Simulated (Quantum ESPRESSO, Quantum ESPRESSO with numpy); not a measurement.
Computed results, one entry a study.

```json
{"subject": "ZnH2 (invented, CdI2 type): polar coupling, polarons and model mobilities", "lattice_ang": [[2.7388, 0.0, 0.0], [-1.3694, 2.3719, 0.0], [0.0, 0.0, 4.2622]], "atoms": [["Zn", 0.0, 0.0, 0.0], ["H", 0.3333, 0.6667, 0.2311], ["H", 0.6667, 0.3333, 0.7689]], "method": "DFT PBEsol, scalar-relativistic, plane waves, GBRV ultrasoft pseudopotentials", "program": "Quantum ESPRESSO 7.5 and Quantum ESPRESSO with numpy post-processing", "settings_of_one_run": "cutoff 45 Ry, 9×9×6 k-mesh, fixed occupations, acoustic sum rule “simple”, q direction (0, 0, 1)", "notes": "The structure was built from a prototype and need not be the compound’s stable phase. Two models stand side by side: the polaron model dresses the carrier and counts polar modes alone, while the relaxation-time model keeps the bare mass and adds acoustic and impurity scattering, so their mobilities need not agree. Hellwarth’s formula also reads low where kT is well under the phonon energy, by about 3kT/2ħω. These are closed-form models on parabolic, isotropic bands, good for trends. They leave out intervalley, optical deformation and piezoelectric scattering, so where polar coupling is weak the mobilities can be several times too high, for holes up to ten times. Semilocal functionals usually give gaps that are too small, and light masses that are too light along with them. The structure was built on a prototype and is not known to exist; its stability against other structures was not tested.", "results": {"electron_polaron": "α = 0.695, binding 82.1 meV, Hellwarth mobility (polar modes) 537 cm²/Vs at 300 K", "hole_polaron": "α = 0.832, binding 98.5 meV, Hellwarth mobility (polar modes) 251 cm²/Vs at 300 K", "electron_mobility_model_300_k_1e17_cm_minus3": "912 cm²/Vs", "hole_mobility_model_300_k_1e17_cm_minus3": "715 cm²/Vs", "electron_hydrogenic_level": "4.94 meV, effective-mass donor or acceptor, conductivity mass and static constant", "electron_bohr_radius": "50.7 Å", "hole_hydrogenic_level": "8.56 meV, effective-mass donor or acceptor, conductivity mass and static constant", "hole_bohr_radius": "29.2 Å", "froehlich_estimate_of_the_gap_shift": "-178 meV, zero-point, weak-coupling estimate", "wannier_exciton_binding": "47.1, 3.13 meV, with eps_inf and with eps_static"}}
```

Measured cost of this study's runs, whether or not they are used above (PBEsol, ZnH2, 3 atoms, cutoff 45 Ry), on shared hosts:

| program | run | k-mesh | dense mesh | hardware | runs | wall time |
| --- | --- | --- | --- | --- | --- | --- |
| Quantum ESPRESSO's pw.x | SCF | 6×6×4 | – | 4 MPI ranks of Intel Xeon Platinum 8375C at 2.90GHz (Ice Lake) | 1 | 3.2 s |
| Quantum ESPRESSO's pw.x | cell relaxation | 9×9×6 | – | 4 MPI ranks of Intel Xeon Platinum 8375C at 2.90GHz (Ice Lake) | 1 | 89 s |
| Quantum ESPRESSO's pw.x | SCF | 9×9×6 | – | 4 MPI ranks of Intel Xeon Platinum 8375C at 2.90GHz (Ice Lake) | 1 | 5.7 s |
| Quantum ESPRESSO's pw.x | states at fixed density | 18×18×10 | 18×18×10 | 4 MPI ranks of Intel Xeon Platinum 8375C at 2.90GHz (Ice Lake) | 1 | 11 s |
| Quantum ESPRESSO's pw.x | bands at fixed density | – | – | 4 MPI ranks of Intel Xeon Platinum 8375C at 2.90GHz (Ice Lake) | 10 | 1.8 to 5.5 s each |
| Quantum ESPRESSO's pw.x | relaxation of atoms | 9×9×4 | – | 4 MPI ranks of Intel Xeon Platinum 8375C at 2.90GHz (Ice Lake) | 6 | 11 to 20 s each |
| Quantum ESPRESSO's ph.x | phonons by linear response | 9×9×6 | – | 4 MPI ranks of Intel Xeon Platinum 8375C at 2.90GHz (Ice Lake) | 1 | 77 s |
| Quantum ESPRESSO's dynmat.x | zone-centre modes, IR and Raman | 9×9×6 | – | 1 thread of Intel Xeon Platinum 8375C at 2.90GHz (Ice Lake) | 3 | 0.66 s each |

Each time is that of one step. Some steps read the files of earlier runs, which need not all be listed here.

[Launcher and loader lines and one remark on files are left out of these logs.]

[Logs are printed without paths, hosts, clocks, repeated set-up lines and the standing remarks that a program may print on its own settings, such as how far it seeks lower states.]

[Hosts, paths, dates, database ids (printed as entryN), source tags and the programs' standing remarks are cut or masked in the printed files.]
